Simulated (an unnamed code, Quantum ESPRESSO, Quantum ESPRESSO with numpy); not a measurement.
# GeBr2 (invented, CdI2 type): band edges in two programs, part 3 of 4

How far can the band-edge numbers of GeBr2 (invented, CdI2 type) be trusted? Compute them twice, with different programs.

Quantum ESPRESSO 7.5 and the unnamed code; DFT LDA, scalar-relativistic, plane waves, PseudoDojo norm-conserving pseudopotentials.

So far, gap on the ground-state mesh (eV): step 2 (ground state, Quantum ESPRESSO) 1.85.

## Step 6: Deformation potentials, Quantum ESPRESSO

Levels of different cells share no zero. Differences between bands need none; single edges are taken against the potential at the nuclei and a deep semicore band.

Numbers from this step:

```yaml
modulus_for_uniform_scaling_voigt: 23.4 GPa
conduction_volume_potential: -1.678 eV, from the deepest semicore band
valence_volume_potential: -4.215 eV, from the deepest semicore band
longitudinal_constants: 51.2, 51.2, 27 GPa, along x, y and z of the run's Cartesian frame, ions relaxed
effective_acoustic_potentials: 2.43, 4.08 eV, electrons and holes, as the scattering model takes them: the volume part, with a shear part where a uniaxial potential or b and d were obtained; below cubic symmetry the r.m.s. over the strain directions that were run, each counted once
bulk_modulus: 21 GPa
volume_deformation_potential_of_the_gap: 2.538 eV, dE_gap/dlnV
pressure_coefficient_of_the_gap: -147.3 meV/GPa
```

Central differences at +-0.01; hydro per unit volume strain; mean over a degenerate set; potential at the nuclei: smooth potential under a Gaussian of 0.2 Å, mean over atoms; neither reference gives absolute potentials. Deformation, by row:

```csv
strain,band,point,kx (Å⁻¹),ky (Å⁻¹),kz (Å⁻¹),"dE/d(strain), from the electrostatic potential at the nuclei (eV)",the same from the deepest semicore band (eV),lowest branch less the mean (eV),highest branch less the mean (eV)
hydro,conduction,A,0,0,-0.514,-2.805,-1.678,-,-
hydro,conduction,"(0,0.21,-0.16)",-0.342,0.198,0.16,-1.837,-0.709,-,-
hydro,valence,A,0,0,-0.514,-5.343,-4.215,-,-
xx,conduction,A,0,0,-0.514,-4.503,-3.206,-,-
xx,conduction,"(0,0.21,-0.16)",-0.342,0.198,0.16,-1.232,0.064,-,-
xx,conduction,"(0,0.21,-0.16)",0,-0.395,0.16,-5.641,-4.345,-,-
xx,valence,A,0,0,-0.514,-6.361,-5.064,-,-
zz,conduction,A,0,0,-0.514,0.533,1.223,-,-
zz,conduction,"(0,0.21,-0.16)",-0.342,0.198,0.16,-0.067,0.624,-,-
zz,valence,A,0,0,-0.514,-3.463,-2.772,-,-
```

One per cent more volume, by uniform scaling, moves the gap of 1.85 eV by +25 meV.

## Step 7: Zone-centre phonons and dielectric response, Quantum ESPRESSO

The response to fields and displacements at Γ gives ε∞, the Born charges and the optical modes.

This step: DFT LDA, scalar-relativistic, plane waves, PseudoDojo norm-conserving pseudopotentials (Quantum ESPRESSO 7.5).

File ph.in:

```
phonons
&INPUTPH
  prefix = 'x'
  outdir = './tmp'
  fildyn = 'g.dyn'
  tr2_ph = 1.0d-16
  epsil  = .true.
/
0.000000000 0.000000000 0.000000000
```

File scf.in:

```
&CONTROL
  calculation = 'scf'
  prefix      = 'x'
  outdir      = './tmp'
  pseudo_dir  = './pseudo'
  tprnfor     = .true.
  tstress     = .true.
/
&SYSTEM
  ibrav       = 0
  nat         = 3
  ntyp        = 2
  ecutwfc     = 78.0
  occupations = 'fixed'
  nbnd        = 16
/
&ELECTRONS
  conv_thr         = 1.0d-12
  mixing_beta      = 0.7
  electron_maxstep = 100
/
ATOMIC_SPECIES
 Ge     72.6300  Ge.upf
 Br     79.9040  Br.upf
CELL_PARAMETERS angstrom
     3.915731588    0.000000000    0.000000000
    -1.957865794    3.391123029    0.000000000
     0.000000000    0.000000000    6.112872137
ATOMIC_POSITIONS crystal
 Ge     0.000000000   0.000000000   0.000000000
 Br     0.333333333   0.666666667   0.261460147
 Br     0.666666667   0.333333333   0.738539853
K_POINTS automatic
 9 9 4 0 0 0
```

The run is started by

```console
OMP_NUM_THREADS=1 mpirun -n 4 ph.x -nk 4 -in ph.in > ph.out
```

The log of the run:

```text
[banner, memory and clock lines left out]
Program PHONON v.7.5

     ./tmp/x.save/

     IMPORTANT: XC functional enforced from input :
     Exchange-correlation= PW
                           (   1   4   0   0   0   0   0)
     Any further DFT definition will be discarded
     Please, verify this is what you really want

     G-vector sticks info

     Reading collected, re-writing distributed wavefunctions in ./tmp/

     Number and degeneracy of irreps per q-point
       N         xq(1)         xq(2)         xq(3)   N irreps
       1   0.000000000   0.000000000   0.000000000       6
        1   2   1   1   2   2

     Calculation of q =    0.0000000   0.0000000   0.0000000

     phonons

     bravais-lattice index     =            0
     lattice parameter (alat)  =       7.3997  a.u.
     unit-cell volume          =     547.7702 (a.u.)^3
     number of atoms/cell      =            3
     number of atomic types    =            2
     kinetic-energy cut-off    =      78.0000  Ry
     charge density cut-off    =     312.0000  Ry
     convergence threshold     =      1.0E-16
     beta                      =       0.7000
     number of iterations used =            4
     Exchange-correlation= PW
                           (   1   4   0   0   0   0   0)

     celldm(1)=    7.39966  celldm(2)=    0.00000  celldm(3)=    0.00000
     celldm(4)=    0.00000  celldm(5)=    0.00000  celldm(6)=    0.00000

     crystal axes: (cart. coord. in units of alat)
               a(1) = (  1.0000  0.0000  0.0000 )
               a(2) = ( -0.5000  0.8660  0.0000 )
               a(3) = (  0.0000  0.0000  1.5611 )

     reciprocal axes: (cart. coord. in units 2 pi/alat)
               b(1) = (  1.0000  0.5774 -0.0000 )
               b(2) = (  0.0000  1.1547  0.0000 )
               b(3) = (  0.0000 -0.0000  0.6406 )

     Atoms inside the unit cell:

     Cartesian axes

     site n.  atom      mass           positions (alat units)
        1  Ge     72.6300   tau(    1) = (    0.00000    0.00000    0.00000  )
        2  Br     79.9040   tau(    2) = (   -0.00000    0.57735    0.40817  )
        3  Br     79.9040   tau(    3) = (    0.50000    0.28868    1.15294  )

     Computing dynamical matrix for
                    q = (   0.0000000   0.0000000   0.0000000 )

     13 Sym.Ops. (with q -> -q+G )

     G cutoff =  432.7314  (  50921 G-vectors)     FFT grid: ( 45, 45, 72)
     number of k points=    43
                       cart. coord. in units 2pi/alat
        k(    1) = (   0.0000000   0.0000000   0.0000000), wk =   0.0061728
        k(    2) = (   0.0000000   0.0000000   0.1601429), wk =   0.0123457
        k(    3) = (   0.0000000   0.0000000  -0.3202857), wk =   0.0061728
        k(    4) = (   0.0000000   0.1283001   0.0000000), wk =   0.0370370
        k(    5) = (   0.0000000   0.1283001   0.1601429), wk =   0.0370370
        k(    6) = (   0.0000000   0.1283001  -0.3202857), wk =   0.0370370
        k(    7) = (   0.0000000   0.2566001   0.0000000), wk =   0.0370370
        k(    8) = (   0.0000000   0.2566001   0.1601429), wk =   0.0370370
        k(    9) = (   0.0000000   0.2566001  -0.3202857), wk =   0.0370370
        k(   10) = (   0.0000000   0.3849002   0.0000000), wk =   0.0370370
        k(   11) = (   0.0000000   0.3849002   0.1601429), wk =   0.0370370
        k(   12) = (   0.0000000   0.3849002  -0.3202857), wk =   0.0370370
        k(   13) = (   0.0000000   0.5132002   0.0000000), wk =   0.0370370
        k(   14) = (   0.0000000   0.5132002   0.1601429), wk =   0.0370370
        k(   15) = (   0.0000000   0.5132002  -0.3202857), wk =   0.0370370
        k(   16) = (   0.1111111   0.1924501   0.0000000), wk =   0.0370370
[...]
k(   36) = (   0.3333333   0.5773503  -0.3202857), wk =   0.0123457
        k(   37) = (   0.0000000   0.1283001  -0.1601429), wk =   0.0370370
        k(   38) = (   0.0000000   0.2566001  -0.1601429), wk =   0.0370370
        k(   39) = (   0.0000000   0.3849002  -0.1601429), wk =   0.0370370
        k(   40) = (   0.0000000   0.5132002  -0.1601429), wk =   0.0370370
        k(   41) = (  -0.1111111   0.3207501  -0.1601429), wk =   0.0740741
        k(   42) = (  -0.1111111   0.4490502  -0.1601429), wk =   0.0740741
        k(   43) = (  -0.2222222   0.5132002  -0.1601429), wk =   0.0740741

     PseudoPot. # 1 for Ge read from file:
     ./pseudo/Ge.upf
     Pseudo is Norm-conserving + core correction, Zval = 14.0
     Using radial grid of 1524 points,  6 beta functions with:
                l(1) =   0
                l(2) =   0
                l(3) =   1
                l(4) =   1
                l(5) =   2
                l(6) =   2

     PseudoPot. # 2 for Br read from file:
     ./pseudo/Br.upf
     Pseudo is Norm-conserving + core correction, Zval =  7.0
     Using radial grid of 1084 points,  6 beta functions with:
                l(1) =   0
                l(2) =   0
                l(3) =   1
                l(4) =   1
                l(5) =   2
                l(6) =   2

     Mode symmetry, D_3d (-3m)  point group:

     Electric field:
     Dielectric constant
     Born effective charges as d Force / d E

     Atomic displacements:
     There are    6 irreducible representations

     Representation     1      1 modes -  To be done

     Representation     2      2 modes -  To be done

     Representation     3      1 modes -  To be done

     Representation     4      1 modes -  To be done

     Representation     5      2 modes -  To be done

     Representation     6      2 modes -  To be done

     Alpha used in Ewald sum =   2.8000

     Electric Fields Calculation

      thresh= 1.000E-02 alpha_mix =  0.700 |ddv_scf|^2 =  3.492E-06

      thresh= 1.869E-04 alpha_mix =  0.700 |ddv_scf|^2 =  9.617E-06

      thresh= 3.101E-04 alpha_mix =  0.700 |ddv_scf|^2 =  1.279E-08

      thresh= 1.131E-05 alpha_mix =  0.700 |ddv_scf|^2 =  4.370E-10

      thresh= 2.090E-06 alpha_mix =  0.700 |ddv_scf|^2 =  1.928E-11

      thresh= 4.391E-07 alpha_mix =  0.700 |ddv_scf|^2 =  1.699E-12

      thresh= 1.303E-07 alpha_mix =  0.700 |ddv_scf|^2 =  5.843E-14

      thresh= 2.417E-08 alpha_mix =  0.700 |ddv_scf|^2 =  1.664E-14

      thresh= 1.290E-08 alpha_mix =  0.700 |ddv_scf|^2 =  4.522E-16

      thresh= 2.126E-09 alpha_mix =  0.700 |ddv_scf|^2 =  5.266E-18

     End of electric fields calculation

          Dielectric constant in cartesian axis

          (       7.291170319       0.000000000      -0.000000000 )
          (      -0.000000000       7.291170321      -0.000000000 )
          (       0.000000000       0.000000000       5.108355489 )

          Effective charges (d Force / dE) in cartesian axis without acoustic sum rule applied (asr)

           atom    1  Ge    Mean Z*:        3.46747
      Ex  (        4.35153       -0.00000        0.00000 )
      Ey  (       -0.00000        4.35153       -0.00000 )
      Ez  (        0.00000        0.00000        1.69934 )
           atom    2  Br    Mean Z*:       -1.73441
      Ex  (       -2.17662       -0.00000        0.00000 )
      Ey  (        0.00000       -2.17662        0.00000 )
      Ez  (        0.00000        0.00000       -0.85001 )
           atom    3  Br    Mean Z*:       -1.73441
      Ex  (       -2.17662        0.00000        0.00000 )
      Ey  (       -0.00000       -2.17662        0.00000 )
      Ez  (        0.00000        0.00000       -0.85001 )

          Effective charges Sum: Mean:       -0.00136
             -0.00170       -0.00000        0.00000
             -0.00000       -0.00170        0.00000
              0.00000       -0.00000       -0.00067

          Effective charges (d Force / dE) in cartesian axis with asr applied:
           atom    1  Ge    Mean Z*:        3.46792
      E*x (        4.35210       -0.00000        0.00000 )
      E*y (       -0.00000        4.35210       -0.00000 )
      E*z (        0.00000        0.00000        1.69956 )
           atom    2  Br    Mean Z*:       -1.73396
      E*x (       -2.17605       -0.00000        0.00000 )
      E*y (        0.00000       -2.17605        0.00000 )
      E*z (        0.00000       -0.00000       -0.84978 )
           atom    3  Br    Mean Z*:       -1.73396
      E*x (       -2.17605        0.00000        0.00000 )
      E*y (       -0.00000       -2.17605        0.00000 )
      E*z (        0.00000       -0.00000       -0.84978 )

     Representation #   1 mode #   1

     Self-consistent Calculation

      thresh= 1.000E-02 alpha_mix =  0.700 |ddv_scf|^2 =  1.377E-05

      thresh= 3.711E-04 alpha_mix =  0.700 |ddv_scf|^2 =  2.677E-05

      thresh= 5.174E-04 alpha_mix =  0.700 |ddv_scf|^2 =  3.907E-08

      thresh= 1.977E-05 alpha_mix =  0.700 |ddv_scf|^2 =  2.550E-10

      thresh= 1.597E-06 alpha_mix =  0.700 |ddv_scf|^2 =  2.009E-11

      thresh= 4.482E-07 alpha_mix =  0.700 |ddv_scf|^2 =  2.226E-13

[...]
End of self-consistent calculation

     Convergence has been achieved

     Representation #   2 modes #   2   3

     Self-consistent Calculation

[...]
End of self-consistent calculation

     Convergence has been achieved

     Representation #   3 mode #   4

     Self-consistent Calculation

[...]
End of self-consistent calculation

     Convergence has been achieved

     Representation #   4 mode #   5

     Self-consistent Calculation

[...]
End of self-consistent calculation

     Convergence has been achieved

     Representation #   5 modes #   6   7

     Self-consistent Calculation

[...]
End of self-consistent calculation

     Convergence has been achieved

     Representation #   6 modes #   8   9

     Self-consistent Calculation

      thresh= 1.000E-02 alpha_mix =  0.700 |ddv_scf|^2 =  3.517E-06

      thresh= 1.875E-04 alpha_mix =  0.700 |ddv_scf|^2 =  1.788E-06

      thresh= 1.337E-04 alpha_mix =  0.700 |ddv_scf|^2 =  8.110E-10

      thresh= 2.848E-06 alpha_mix =  0.700 |ddv_scf|^2 =  6.480E-11

      thresh= 8.050E-07 alpha_mix =  0.700 |ddv_scf|^2 =  1.574E-12

      thresh= 1.254E-07 alpha_mix =  0.700 |ddv_scf|^2 =  5.848E-15

      thresh= 7.647E-09 alpha_mix =  0.700 |ddv_scf|^2 =  2.134E-16

      thresh= 1.461E-09 alpha_mix =  0.700 |ddv_scf|^2 =  1.076E-18

     End of self-consistent calculation

     Convergence has been achieved

     Number of q in the star =    1
     List of q in the star:
          1   0.000000000   0.000000000   0.000000000

          Dielectric constant in cartesian axis

          (       7.291170319       0.000000000      -0.000000000 )
          (      -0.000000000       7.291170321      -0.000000000 )
          (       0.000000000       0.000000000       5.108355489 )

          Effective charges (d Force / dE) in cartesian axis without acoustic sum rule applied (asr)

           atom    1  Ge    Mean Z*:        3.46747
      Ex  (        4.35153       -0.00000        0.00000 )
      Ey  (       -0.00000        4.35153       -0.00000 )
      Ez  (        0.00000        0.00000        1.69934 )
           atom    2  Br    Mean Z*:       -1.73441
      Ex  (       -2.17662       -0.00000        0.00000 )
      Ey  (        0.00000       -2.17662        0.00000 )
      Ez  (        0.00000        0.00000       -0.85001 )
           atom    3  Br    Mean Z*:       -1.73441
      Ex  (       -2.17662        0.00000        0.00000 )
      Ey  (       -0.00000       -2.17662        0.00000 )
      Ez  (        0.00000        0.00000       -0.85001 )

          Effective charges Sum: Mean:       -0.00136
             -0.00170       -0.00000        0.00000
             -0.00000       -0.00170        0.00000
              0.00000       -0.00000       -0.00067

          Effective charges (d Force / dE) in cartesian axis with asr applied:
           atom    1  Ge    Mean Z*:        3.46792
      E*x (        4.35210       -0.00000        0.00000 )
      E*y (       -0.00000        4.35210       -0.00000 )
      E*z (        0.00000        0.00000        1.69956 )
           atom    2  Br    Mean Z*:       -1.73396
      E*x (       -2.17605       -0.00000        0.00000 )
      E*y (        0.00000       -2.17605        0.00000 )
      E*z (        0.00000       -0.00000       -0.84978 )
           atom    3  Br    Mean Z*:       -1.73396
      E*x (       -2.17605        0.00000        0.00000 )
      E*y (       -0.00000       -2.17605        0.00000 )
      E*z (        0.00000       -0.00000       -0.84978 )

     Diagonalizing the dynamical matrix

     q = (    0.000000000   0.000000000   0.000000000 )

 **************************************************************************
     freq (    1) =       0.078560 [THz] =       2.620494 [cm-1]
     freq (    2) =       0.150870 [THz] =       5.032467 [cm-1]
     freq (    3) =       0.150870 [THz] =       5.032467 [cm-1]
     freq (    4) =       2.368675 [THz] =      79.010508 [cm-1]
     freq (    5) =       2.368675 [THz] =      79.010508 [cm-1]
     freq (    6) =       3.343901 [THz] =     111.540529 [cm-1]
     freq (    7) =       3.343901 [THz] =     111.540529 [cm-1]
     freq (    8) =       4.154479 [THz] =     138.578498 [cm-1]
     freq (    9) =       6.030322 [THz] =     201.149881 [cm-1]
 **************************************************************************

     Mode symmetry, D_3d (-3m)  point group:

     freq (   1-   1) =          2.6  [cm-1]   --> A_2u L_2'       I
     freq (   2-   3) =          5.0  [cm-1]   --> E_u  L_3'       I
     freq (   4-   5) =         79.0  [cm-1]   --> E_u  L_3'       I
     freq (   6-   7) =        111.5  [cm-1]   --> E_g  L_3        R
     freq (   8-   8) =        138.6  [cm-1]   --> A_1g L_1        R
     freq (   9-   9) =        201.1  [cm-1]   --> A_2u L_2'       I
```

ε∞:

```
7.29 0.00 0.00
0.00 7.29 0.00
0.00 0.00 5.11
```

Born charge (rows field, columns displacement), before the sum rule (e), principal values of the symmetric part by kind of site:

```csv
atom,atoms with these values,low,middle,high,mean
Ge1,1,1.70,4.35,4.35,3.47
Br2,2,-2.18,-2.18,-0.85,-1.73
```

In full for Br2:

```
-2.18  0.00  0.00
 0.00 -2.18  0.00
 0.00  0.00 -0.85
```

Normalised displacements of the dynamical-matrix file; no sum rule. The modes at Γ (shares of kinetic energy by element, %):

```csv
mode,frequency (cm⁻¹),symmetry,Ge %,Br %
1,2.6,A_2u L_2' I,31,69
2,5.0,E_u L_3' I,31,69
3,5.0,E_u L_3' I,31,69
4,79.0,E_u L_3' I,69,31
5,79.0,E_u L_3' I,69,31
6,111.5,E_g L_3 R,0,100
7,111.5,E_g L_3 R,0,100
8,138.6,A_1g L_1 R,0,100
9,201.1,A_2u L_2' I,69,31
```

Displacements in mode 5 (79.0 cm⁻¹), the largest set to 1:
```
Ge1  0.00 -1.00  0.00
Br2  0.00  0.45  0.00
Br3  0.00  0.45  0.00
```

Displacements in mode 9 (201.1 cm⁻¹), the largest set to 1:
```
Ge1  0.00  0.00 -1.00
Br2  0.00  0.00  0.45
Br3  0.00  0.00  0.45
```

The principal values of the ε∞ are 5.11, 7.29 and 7.29. Mean Born charge (rows field, columns displacement), before the sum rule: Ge1 3.47, Br2 -1.73 e.

## Step 8: Modes, infrared intensities and the static constant, Quantum ESPRESSO

The dynamical matrix is diagonalised with the sum rule, and the modes' dipoles give the ionic part of the static constant.

File dynmat.in:

```
&INPUT
  fildyn = 'g.dyn'
  asr    = 'simple'
  fileig = 'dynmat.eig'
  lperm  = .true.
/
```

The run is started by

```console
dynmat.x -in dynmat.in > dynmat.out
```

The log of the run:

```text
[banner, memory and clock lines left out]
Program DYNMAT v.7.5

     Reading Dynamical Matrix from file g.dyn
     ...Force constants read
     ...epsilon and Z* read
     A direction for q was not specified:TO-LO splitting will be absent

     Polarizability (A^3 units)
     multiply by 0.350321 for Clausius-Mossotti correction
        40.637161   -0.000000    0.000000
         0.000000   40.637161    0.000000
        -0.000000   -0.000000   26.537495

     IR activities are in (D/A)^2/amu units

# mode   [cm-1]    [THz]      IR
    1     -0.00   -0.0000    0.0000
    2     -0.00   -0.0000    0.0000
    3      0.00    0.0000    0.0000
    4     78.76    2.3611    8.7510
    5     78.76    2.3611    8.7510
    6    111.48    3.3421    0.0000
    7    111.48    3.3421    0.0000
    8    138.56    4.1538    0.0000
    9    201.13    6.0298    1.3346

Electronic dielectric permittivity tensor (relative, adimensional)
         7.291170   -0.000000    0.000000
         0.000000    7.291170    0.000000
        -0.000000   -0.000000    5.108355

 ... with zone-center polar mode contributions
        44.361577    0.000000    0.000000
         0.000000   44.361577   -0.000000
         0.000000   -0.000000    5.975173

00    -0.000000   0.000000   )
 (  0.000000   0.000000    -0.000000   0.000000     0.707107   0.000000   )
 ( -0.000000   0.000000     0.000000   0.000000    -0.707107   0.000000   )
     freq (    9) =       6.029764 [THz] =     201.131282 [cm-1]
 (  0.000000   0.000000    -0.000000   0.000000    -0.841225   0.000000   )
 (  0.000000   0.000000    -0.000000   0.000000     0.382322   0.000000   )
 ( -0.000000   0.000000     0.000000   0.000000     0.382322   0.000000   )
 **************************************************************************
```

Unit eigenvectors of the mass-weighted matrix after the sum rule; no LO-TO term. Modes at Γ, with each element's share of the kinetic energy:

```csv
mode,frequency (cm⁻¹),symmetry,Ge %,Br %
1,0.0,A_2u L_2' I,31,69
2,0.0,E_u L_3' I,31,69
3,0.0,E_u L_3' I,31,69
4,78.8,E_u L_3' I,69,31
5,78.8,E_u L_3' I,69,31
6,111.5,E_g L_3 R,0,100
7,111.5,E_g L_3 R,0,100
8,138.6,A_1g L_1 R,0,100
9,201.1,A_2u L_2' I,69,31
```

Each mode apart, no LO-TO term. Lines of the infrared spectrum (strongest = 100):

```csv
position (cm⁻¹),lines merged,label,"IR intensity, relative"
79,2,E_u L_3' I,100
111,2,E_g L_3 R,0.0
139,1,A_1g L_1 R,0.0
201,1,A_2u L_2' I,7.6
```

ε₀ (ions relaxed, fixed cell):

```
44.36  0.00  0.00
 0.00 44.36  0.00
 0.00  0.00  5.98
```

The highest mode in this list at Γ, 201.1 cm⁻¹, has its largest share on Ge (69 % of the kinetic energy). The strongest infrared line lies at 79 cm⁻¹ (E_u L_3' I), followed by 201 (A_2u L_2' I).

[end of part 3 of 4]

[Launcher and loader lines and one remark on files are left out of these logs.]

[Logs are printed without paths, hosts, clocks, repeated set-up lines and the standing remarks that a program may print on its own settings, such as how far it seeks lower states.]

[Hosts, paths, dates, database ids (printed as entryN), source tags and the programs' standing remarks are cut or masked in the printed files.]
